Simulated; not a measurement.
# KCaF3 (model cell, started as cubic perovskite with Ca in the octahedra): following an unstable mode

Aim: this structure of KCaF3 (model cell, started as cubic perovskite with Ca in the octahedra) is to be tested for unstable modes, and one is followed downhill.

Calculated with an electronic-structure code; DFT LDA, scalar-relativistic, plane waves, PAW.

This is a report of a sequence of runs, with most program output left out.

The structure was built from a prototype and need not be the compound's stable phase.

### Step 1. The starting structure

The structure is cubic, space group Pm-3m (No. 221). The conventional cell has a = 4.321 Å, b = 4.321 Å, c = 4.321 Å, α = 90.00°, β = 90.00°, γ = 90.00°. Nearest to K lie 12 F at 3.06 Å. Nearest to Ca lie 6 F at 2.16 Å. F has 2 Ca at 2.16 Å and 4 K at 3.06 Å nearest. Farther neighbours and most contacts between anions are not listed.

### Step 2. The dispersion

The cell comes from relaxations at this level that are not shown. Stability and thermal properties need the whole zone. Linear response on a 4×4×4 q mesh gives force constants as far as a supercell of that size would, and the tensors from the zone-centre run are typed in so that the long-range dipole term is interpolated apart.

Input file input.yaml:

```yaml
crystal:
  lattice:
    - [4.3207109843, 0.0, 0.0]
    - [0.0, 4.3207109843, 0.0]
    - [0.0, 0.0, 4.3207109843]
  atoms:
    - { symbol: K, position: [0.0, 0.0, 0.0] }
    - { symbol: Ca, position: [0.5, 0.5, 0.5] }
    - { symbol: F, position: [0.5, 0.5, 0.0] }
    - { symbol: F, position: [0.5, 0.0, 0.5] }
    - { symbol: F, position: [0.0, 0.5, 0.5] }
kpoints:
  mp_grid: { grid: [8, 8, 8] }
hamiltonian:
  xc: lda
scf:
  occupations: { method: fixed }
output:
  eigenvalues: true
phonons:
  method: dfpt
  qmesh: [4, 4, 4]
  temperatures: { t_max: 1000, t_step: 50 }
  qpath:
    path:
      - [[0.0, 0.0, 0.0], [0.0, 0.5, 0.0], [0.5, 0.5, 0.0], [0.0, 0.0, 0.0], [0.5, 0.5, 0.5], [0.0, 0.5, 0.0]]
      - [[0.5, 0.5, 0.5], [0.5, 0.5, 0.0]]
    npoints: 10
  non_analytic_term:
    high_frequency_dielectric_tensor: [[2.1384, 0.0, 0.0], [0.0, 2.1384, 0.0], [0.0, 0.0, 2.1384]]
    born_effective_charges:
      - { species: K, tensor: [[1.1867, 0.0, 0.0], [0.0, 1.1867, 0.0], [0.0, 0.0, 1.1867]] }
      - { species: Ca, tensor: [[2.343, 0.0, 0.0], [0.0, 2.343, 0.0], [0.0, 0.0, 2.343]] }
      - { species: F, tensor: [[-0.9112, 0.0, 0.0], [0.0, -0.9112, 0.0], [0.0, 0.0, -1.7073]] }
      - { species: F, tensor: [[-0.9112, 0.0, 0.0], [0.0, -1.7073, 0.0], [0.0, 0.0, -0.9112]] }
      - { species: F, tensor: [[-1.7073, 0.0, 0.0], [0.0, -0.9112, 0.0], [0.0, 0.0, -0.9112]] }
    source: "zone-centre run at this cell"
```

On the command line:

```bash
> dft run input.yaml --threads 4 --pin off --max-ram 14336MiB --backend cpu --events-out ev --progress --plain --runs-dir out
```

Wall time 12 min (4 threads of Arm Neoverse V1, shared host); peak memory 2.4 GiB; 46 min of CPU time.

Numbers from this step:

* gap on the k-mesh: 6.311 eV
* volume per atom: 16.13 Å³
* sum-rule residual before enforcement: 1.29e-5 eV/Å²
* lowest frequency on the path: -112.6 cm⁻¹
* point group: m-3m
* highest frequency on the path or at a solved wavevector: 555.6 cm⁻¹
* highest optical mode at the zone centre (no LO-TO term): 471.5 cm⁻¹
* lowest optical zone-centre mode: -65.61 cm⁻¹
* lowest mode on the q mesh (acoustic modes at Γ apart): -112.6 cm⁻¹

Frequencies (cm⁻¹) solved at each irreducible wavevector; negative means imaginary. Frequencies by wavevector, by row:

| q in reciprocal lattice units | star | mode 1 | mode 2 | mode 3 | mode 4 | mode 13 | mode 14 | mode 15 |
| --- | --- | --- | --- | --- | --- | --- | --- | --- |
| 0 0 0 | 1 | -65.6 | -65.6 | -65.6 | -14.9 | 471.5 | 471.5 | 471.5 |
| 0 0 0.25 | 6 | -59.3 | -59.3 | -18.7 | -18.7 | 471.3 | 471.3 | 532.5 |
| 0 0 -0.5 | 3 | -50.1 | -50.1 | -28.2 | -28.2 | 471.1 | 471.1 | 487.6 |
| 0 0.25 0.25 | 12 | -78.2 | -59.8 | -49.9 | 25.1 | 457.2 | 471.1 | 536.1 |
| 0 0.25 -0.5 | 12 | -88.4 | -55.4 | -45.5 | -33.3 | 444.5 | 471 | 513.9 |
| 0 -0.5 -0.5 | 3 | -111.3 | -71.2 | -71.2 | 30 | 428.1 | 470.8 | 507.9 |
| 0.25 0.25 0.25 | 8 | -79.5 | -72.2 | -72.2 | -30.7 | 456.9 | 456.9 | 541.1 |
| 0.25 0.25 -0.5 | 12 | -92.1 | -83 | -66.5 | -47.4 | 440.1 | 456.7 | 528 |
| 0.25 -0.5 -0.5 | 6 | -112 | -88 | -88 | -39.7 | 427.9 | 449.2 | 524.2 |
| -0.5 -0.5 -0.5 | 1 | -112.6 | -112.6 | -112.6 | -49.1 | 427.8 | 427.8 | 523.1 |

Interpolated from a 4×4×4 q mesh, with the LO-TO term (at Γ the limit along the path; where Γ stands inside the path, tables give the limit on arrival). The phonon branches at the labelled points (cm⁻¹):

| point | branch 1 | branch 2 | branch 3 | branch 4 | branch 12 | branch 13 | branch 14 | branch 15 |
| --- | --- | --- | --- | --- | --- | --- | --- | --- |
| Γ | -66 | -66 | -15 | -15 | 212 | 472 | 472 | 556 |
| halfway | -59 | -59 | -19 | -19 | 275 | 471 | 471 | 532 |
| X | -50 | -50 | -28 | -28 | 366 | 471 | 471 | 488 |
| halfway | -88 | -55 | -46 | -33 | 353 | 444 | 471 | 514 |
| M | -111 | -71 | -71 | 30 | 340 | 428 | 471 | 508 |
| halfway | -78 | -60 | -50 | 25 | 271 | 457 | 471 | 536 |
| Γ | -66 | -66 | -15 | -15 | 212 | 472 | 472 | 556 |
| halfway | -80 | -72 | -72 | -31 | 268 | 457 | 457 | 541 |
| R | -113 | -113 | -113 | -49 | 326 | 428 | 428 | 523 |
| halfway | -92 | -83 | -66 | -47 | 343 | 440 | 457 | 528 |
| X | -50 | -50 | -28 | -28 | 366 | 471 | 471 | 488 |
| jump to R | -113 | -113 | -113 | -49 | 326 | 428 | 428 | 523 |
| halfway | -112 | -88 | -88 | -40 | 333 | 428 | 449 | 524 |
| M | -111 | -71 | -71 | 30 | 340 | 428 | 471 | 508 |

Symmetry leaves 10 wavevectors to solve. The lowest mode among them, the acoustic zeros apart, lies at q = (-0.5, -0.5, -0.5) and is imaginary, 112.6i cm⁻¹, so the energy falls along it.

### Step 3. The mode frozen in, largest atomic shift 0 Å

The mode followed lies at q = (0.25, -0.5, -0.5) with frequency 112.0i cm⁻¹, one of the unstable modes though not the softest. At small amplitude the distorted cell has space group no. 140 by a symmetry search on the positions. The undistorted cell that holds it gives the zero of energy on the same k mesh.

System of this step: KCaF3 (model cell, started as cubic perovskite with Ca in the octahedra). It takes space group Pm-3m (No. 221, cubic). The conventional cell has a = 4.321 Å, b = 4.321 Å, c = 4.321 Å, α = 90.00°, β = 90.00°, γ = 90.00°. K has 12 F at 3.06 Å nearest. Ca has 6 F at 2.16 Å nearest. F has 2 Ca at 2.16 Å and 4 K at 3.06 Å nearest. Nearest to F lie 2 Ca at 2.16 Å and 4 K at 3.06 Å. Farther neighbours and most contacts between anions are not listed.

Input file input.yaml:

```yaml
crystal:
  lattice:
    - [0.0, -4.3207109843, -4.3207109843]
    - [0.0, -4.3207109843, 4.3207109843]
    - [-8.6414219686, -4.3207109843, 0.0]
  atoms:
    - { symbol: K, position: [0.5, 0.5, 0.0] }
    - { symbol: K, position: [0.0, 0.0, 0.0] }
    - { symbol: K, position: [0.25, 0.25, 0.5] }
    - { symbol: K, position: [0.75, 0.75, 0.5] }
    - { symbol: Ca, position: [0.375, 0.875, 0.25] }
    - { symbol: Ca, position: [0.875, 0.375, 0.25] }
    - { symbol: Ca, position: [0.125, 0.625, 0.75] }
    - { symbol: Ca, position: [0.625, 0.125, 0.75] }
    - { symbol: F, position: [0.125, 0.125, 0.25] }
    - { symbol: F, position: [0.625, 0.625, 0.25] }
    - { symbol: F, position: [0.875, 0.875, 0.75] }
    - { symbol: F, position: [0.375, 0.375, 0.75] }
    - { symbol: F, position: [0.125, 0.625, 0.25] }
    - { symbol: F, position: [0.625, 0.125, 0.25] }
    - { symbol: F, position: [0.875, 0.375, 0.75] }
    - { symbol: F, position: [0.375, 0.875, 0.75] }
    - { symbol: F, position: [0.25, 0.75, 0.5] }
    - { symbol: F, position: [0.75, 0.25, 0.5] }
    - { symbol: F, position: [0.0, 0.5, 1.0] }
    - { symbol: F, position: [0.5, 0.0, 1.0] }
kpoints:
  mp_grid: { grid: [4, 4, 4] }
hamiltonian:
  xc: lda
scf:
  occupations: { method: gaussian, width: 0.02 }
output:
  forces: true
  stress: true
  eigenvalues: true
```

Wall time 7 s (4 threads); peak memory 1 GiB; 27 s of CPU time.

Numbers from this step:

- pressure: -0.005724 GPa
- energy from the undistorted cell: 0 meV/atom

At this level the gap is 6.31 eV on the k-mesh of the self-consistent run, which can miss the band edges.

### Step 4. The mode frozen in, largest atomic shift 0.6 Å

The atoms are moved along the unstable eigenvector, the largest shift by 0.6 Å, with the cell fixed.

input.yaml: that of step 3 with these lines changed.

```diff
@@ -14,10 +14,10 @@
     - { symbol: Ca, position: [0.625, 0.125, 0.75] }
-    - { symbol: F, position: [0.125, 0.125, 0.25] }
-    - { symbol: F, position: [0.625, 0.625, 0.25] }
-    - { symbol: F, position: [0.875, 0.875, 0.75] }
-    - { symbol: F, position: [0.375, 0.375, 0.75] }
-    - { symbol: F, position: [0.125, 0.625, 0.25] }
-    - { symbol: F, position: [0.625, 0.125, 0.25] }
-    - { symbol: F, position: [0.875, 0.375, 0.75] }
-    - { symbol: F, position: [0.375, 0.875, 0.75] }
+    - { symbol: F, position: [0.0555669828, 0.0555669828, 0.25] }
+    - { symbol: F, position: [0.6944330172, 0.6944330172, 0.25] }
+    - { symbol: F, position: [0.9444330172, 0.9444330172, 0.75] }
+    - { symbol: F, position: [0.3055669828, 0.3055669828, 0.75] }
+    - { symbol: F, position: [0.1944330172, 0.5555669828, 0.25] }
+    - { symbol: F, position: [0.5555669828, 0.1944330172, 0.25] }
+    - { symbol: F, position: [0.8055669828, 0.4444330172, 0.75] }
+    - { symbol: F, position: [0.4444330172, 0.8055669828, 0.75] }
     - { symbol: F, position: [0.25, 0.75, 0.5] }
```

Run time: 7.1 s. Hardware: 4 threads; peak memory 1.1 GiB.

This step gave:

- pressure: -2.122 GPa
- gap on the k-mesh: 6.468 eV
- energy from the undistorted cell: -24.02 meV/atom

The energy, extrapolated to zero smearing, is -24.02 meV/atom against the undistorted cell.

The run ends at a pressure of -2.12 GPa, with forces up to 0.095 eV/Å.

### Step 5. Energy along the mode, all amplitudes (two of the runs are shown above)

An imaginary frequency means negative curvature, so the energy should fall and then rise again as anharmonic terms take over.

Numbers from this step:

```yaml
depth_at_the_lowest_point_sampled: 24.02 meV/atom
largest_atomic_shift_at_that_point: 0.6 Å
```

Energy from the parent against largest atomic shift:

| largest atomic shift (Å) | energy from the parent (meV/atom) |
| --- | --- |
| 0.000 | 0 |
| 0.040 | -0.279 |
| 0.080 | -1.11 |
| 0.140 | -3.31 |
| 0.220 | -7.71 |
| 0.320 | -14.5 |
| 0.450 | -22.6 |
| 0.600 | -24.0 |

Displacement at unit largest shift by atom:

| atom | x (Å) | y (Å) | z (Å) | size |
| --- | --- | --- | --- | --- |
| K1 | 0.00 | 0.00 | 0.00 | 0.00 |
| K2 | 0.00 | 0.00 | 0.00 | 0.00 |
| K3 | 0.00 | 0.00 | 0.00 | 0.00 |
| K4 | 0.00 | 0.00 | 0.00 | 0.00 |
| Ca5 | 0.00 | 0.00 | 0.00 | 0.00 |
| Ca6 | 0.00 | 0.00 | 0.00 | 0.00 |
| Ca7 | 0.00 | 0.00 | 0.00 | 0.00 |
| Ca8 | 0.00 | 0.00 | 0.00 | 0.00 |
| F9 | 0.00 | 1.00 | 0.00 | 1.00 |
| F10 | 0.00 | -1.00 | 0.00 | 1.00 |
| F11 | 0.00 | -1.00 | 0.00 | 1.00 |
| F12 | 0.00 | 1.00 | 0.00 | 1.00 |
| F13 | 0.00 | 0.00 | -1.00 | 1.00 |
| F14 | 0.00 | 0.00 | 1.00 | 1.00 |
| F15 | 0.00 | 0.00 | 1.00 | 1.00 |
| F16 | 0.00 | 0.00 | -1.00 | 1.00 |
| F17 | 0.00 | 0.00 | 0.00 | 0.00 |
| F18 | 0.00 | 0.00 | 0.00 | 0.00 |
| F19 | 0.00 | 0.00 | 0.00 | 0.00 |
| F20 | 0.00 | 0.00 | 0.00 | 0.00 |

The lowest of the steps tried is the last one, at 0.6 Å, 24.0 meV/atom below the parent; the bottom of the well need not coincide with a step.

### Step 6. Relaxation from the frozen mode

Starting from the lowest point found, all atoms and the cell are let go, so that strain and other modes of the same symmetry can join in.

input.yaml: that of step 4 with these lines changed.

```diff
@@ -31,3 +31,3 @@
 scf:
-  occupations: { method: gaussian, width: 0.02 }
+  occupations: { method: fixed }
 output:
@@ -36 +36,10 @@
   eigenvalues: true
+  write_density: true
+  write_potential: true
+  elf: true
+  volumetric_format: npy
+relax:
+  adjacent_minimum: "off"
+  f_tol: 0.002
+  max_steps: 120
+  cell: { stress_tol: 0.03 }
```

It took 85 s on 4 threads; peak memory 1.1 GiB.

Relaxation path:

| step | energy less that of the first step (eV) | largest force component (eV/Å) | pressure (GPa) | volume (Å³) |
| --- | --- | --- | --- | --- |
| 1 | 0.0000 | 0.0945 | -2.12 | 322.65 |
| 2 | -0.1959 | 0.0400 | 0.08 | 310.41 |
| 3 | -0.2128 | 0.0061 | 0.10 | 309.73 |
| 4 | -0.2110 | 0.0023 | -0.01 | 310.24 |
| 5 | -0.2110 | 0.0007 | 0.00 | 310.25 |
| 6* | -0.1758 | 0.0007 | -0.23 | 310.25 |
| 7 | -0.1823 | 0.0007 | 0.00 | 309.00 |
| 8* | -0.1776 | 0.0007 | -0.02 | 309.00 |
| 9 | -0.1782 | 0.0001 | 0.00 | 308.87 |
| 10* | -0.1776 | 0.0001 | 0.00 | 308.87 |

Relaxation steps marked * repeat the geometry before them on a plane-wave basis chosen anew for their cell, so energy and pressure can jump there.

The run keeps the 16 symmetry operations that it works with, so distortions that break them were not tested.

| conventional cell, symmetrised | before | after | change |
| --- | --- | --- | --- |
| a (Å) | 6.110 | 5.945 | -2.7 % |
| b (Å) | 6.110 | 5.945 | -2.7 % |
| c (Å) | 17.283 | 17.477 | +1.1 % |
| volume (Å³/atom) | 16.13 | 15.44 | -4.3 % |

The atoms that moved most (Å, as changes of fractional coordinates times the final cell):

| atom | dx | dy | dz | length |
| --- | --- | --- | --- | --- |
| F14 | -0.002 | 0.000 | 0.023 | 0.023 |
| F9 | -0.002 | 0.023 | 0.000 | 0.023 |
| F13 | -0.002 | 0.000 | -0.023 | 0.023 |
| F16 | 0.002 | 0.000 | -0.023 | 0.023 |
| F15 | 0.002 | 0.000 | 0.023 | 0.023 |
| F11 | 0.002 | -0.023 | 0.000 | 0.023 |
| F10 | -0.002 | -0.023 | 0.000 | 0.023 |
| F12 | 0.002 | 0.023 | 0.000 | 0.023 |

The relaxed structure:

```xyz
20
Lattice="0.0000 -4.2039 -4.2039 0.0000 -4.2039 4.2039 -8.7385 -4.2039 0.0000" Properties=species:S:1:pos:R:3 pbc="T T T"
K     0.0000   -4.2039    0.0000
K     0.0000    0.0000    0.0000
K    -4.3693   -4.2039    0.0000
K    -4.3693   -8.4078    0.0000
Ca   -2.1854   -6.3059    2.1020
Ca   -2.1854   -6.3059   -2.1020
Ca   -6.5531   -6.3059    2.1020
Ca   -6.5531   -6.3059   -2.1020
F    -2.1864   -1.4952    0.0000
F    -2.1864   -6.9126    0.0000
F    -6.5521  -11.1165    0.0000
F    -6.5521   -5.6991    0.0000
F    -2.1864   -4.2039    1.4952
F    -2.1864   -4.2039   -1.4952
F    -6.5521   -8.4078   -1.4952
F    -6.5521   -8.4078    1.4952
F    -4.3693   -6.3059    2.1020
F    -4.3693   -6.3059   -2.1020
F    -8.7385   -6.3059    2.1020
F    -8.7385   -6.3059   -2.1020
```

Numbers from this step:

| Quantity | Value |
| --- | --- |
| pressure | -0.002437 GPa |
| gap on the k-mesh | 6.654 eV |
| volume per atom | 15.44 Å³ |

Electrostatic potential energy in the ac plane of the conventional cell at fractional y = 0.000, with atoms of K and Ca and F within 0.2 Å of it. With pseudopotentials it is smooth inside the atoms' cores, unlike the true potential.

Ten even steps from '0' (-44 eV) to '9' (10 eV), each cell a mean:
```
3699985213799984
7899999889999987
0168999999999730
1379999999999851
8899998778999998
1599984102699972
3699985213799984
7899999889999987
0168999999999730
1379999999999851
8899998778999998
1599984102699972
3699985213799984
7899999889999987
0168999999999740
1379999999999851
8899998778999998
1599984102699972
3699985213799984
7899999889999987
0168999999999730
1379999999999851
8899998778999998
1599984102699972
```
Columns run along a (5.9 Å; values clipped at the 3rd and 97th percentile), rows up along c (17.5 Å), edges of the conventional cell, whose origin can differ from the input's. Atoms in or near the plane, at fractional coordinates: K at (0.50, 0.00), K at (0.50, 0.50), K at (0.50, 0.25), K at (0.50, 0.75), Ca at (0.00, 0.63), Ca at (0.00, 0.13), Ca at (0.00, 0.87), Ca at (0.00, 0.37), F at (0.00, 0.75), F at (0.00, 0.25), F at (0.00, 0.00), F at (0.00, 0.50).

Valence density in the ac plane of the conventional cell at fractional y = 0.000, with atoms of K and Ca and F within 0.2 Å of it. It is the smooth field of the valence electrons, not physical close to the nuclei.

Ten steps, logarithmic in the rise over the least value, from '0' (0.04 × 1e0 e/Å³) to '9' (7.82 × 1e0 e/Å³), each cell a mean:
```
9730036777410258
5310001232100024
9741111000111368
8741111000111268
4310012443100024
9741036887510269
9730036777410258
5310001232100024
9741111000111368
8741111000111268
4310012443100024
9741036887510269
9730036777410258
5310001232100024
9741111000111368
8741111000111268
4310012443100024
9741036887510269
9730036777410258
5310001232100024
9741111000111368
8741111000111268
4310012443100024
9741036887510269
```
Columns run along a (5.9 Å), rows up along c (17.5 Å), edges of the conventional cell, whose origin can differ from the input's. Atoms in or near the plane, at fractional coordinates: K at (0.50, 0.00), K at (0.50, 0.50), K at (0.50, 0.25), K at (0.50, 0.75), Ca at (0.00, 0.63), Ca at (0.00, 0.13), Ca at (0.00, 0.87), Ca at (0.00, 0.37), F at (0.00, 0.75), F at (0.00, 0.25), F at (0.00, 0.00), F at (0.00, 0.50).

ELF in the ac plane of the conventional cell at fractional y = 0.000, with atoms of K and Ca and F within 0.2 Å of it. It is the smooth field of the valence electrons, not physical close to the nuclei.

Ten even steps from '0' (0.02) to '9' (0.84), each cell a mean:
```
8861059999710478
4310001332100024
9950232001331289
9840231001220279
4310003564200023
8971069989820488
8861059999710478
4310001332000024
9950242001331289
9840231001220279
4310003564200024
7971069989820488
8861059999710478
4310001332000024
9950242001331289
9840231001220279
4310003564200023
8971069989820488
8861059999710478
4310001332000024
9950242001331289
9840231001220279
4310013564200024
7971069989820488
```
Columns run along a (5.9 Å), rows up along c (17.5 Å), edges of the conventional cell, whose origin can differ from the input's. Atoms in or near the plane, at fractional coordinates: K at (0.50, 0.00), K at (0.50, 0.50), K at (0.50, 0.25), K at (0.50, 0.75), Ca at (0.00, 0.63), Ca at (0.00, 0.13), Ca at (0.00, 0.87), Ca at (0.00, 0.37), F at (0.00, 0.75), F at (0.00, 0.25), F at (0.00, 0.00), F at (0.00, 0.50).

The distorted start has space group I4/mcm; the relaxation ends in I4/mcm.

### Step 7. Results

```json
{"unstable mode of the parent": "q = (0.25, -0.5, -0.5), 112i cm⁻¹", "depth at the lowest point sampled": "24.0 meV/atom", "largest atomic shift at that point": "0.6 Å", "space group reached (within 0.01 Å)": "I4/mcm", "energy gained over the parent (first relaxation, on the mesh of the frozen mode)": "32.9 meV/atom", "volume per atom, phase reached": "15.4 Å³", "gap on the k-mesh, phase reached": "6.65 eV"}
```

**Reading.** Along this mode the structure falls into I4/mcm, 32.9 meV/atom below the parent. At the parent's cell the well is 24.02 meV/atom deep on the steps tried, with its lowest point at a shift of 0.6 Å. That is the last step tried, so the steps alone don't bracket the bottom of the well. Relaxing atoms and cell changes the gain by +8.88 meV/atom against the lowest step (energies at zero smearing). The modes of the phase reached were not computed on this path. Of the 5 patterns followed to their end from this parent, this one ends 4.10 meV/atom above the lowest, Imma. Another end point lies within 1 meV/atom; how such a difference moves with mesh and cutoff was not tested. Each path keeps the symmetry of its pattern, so a lower phase may lie along a pattern not tried. The starting cell was built on a prototype and not taken from a measurement, so the phase need not exist.

[Logs are printed without paths, hosts, clocks, repeated set-up lines and the standing remarks that a program may print on its own settings, such as how far it seeks lower states.]

[Hosts, paths, dates, database ids (printed as entryN), source tags and the programs' standing remarks are cut or masked in the printed files.]
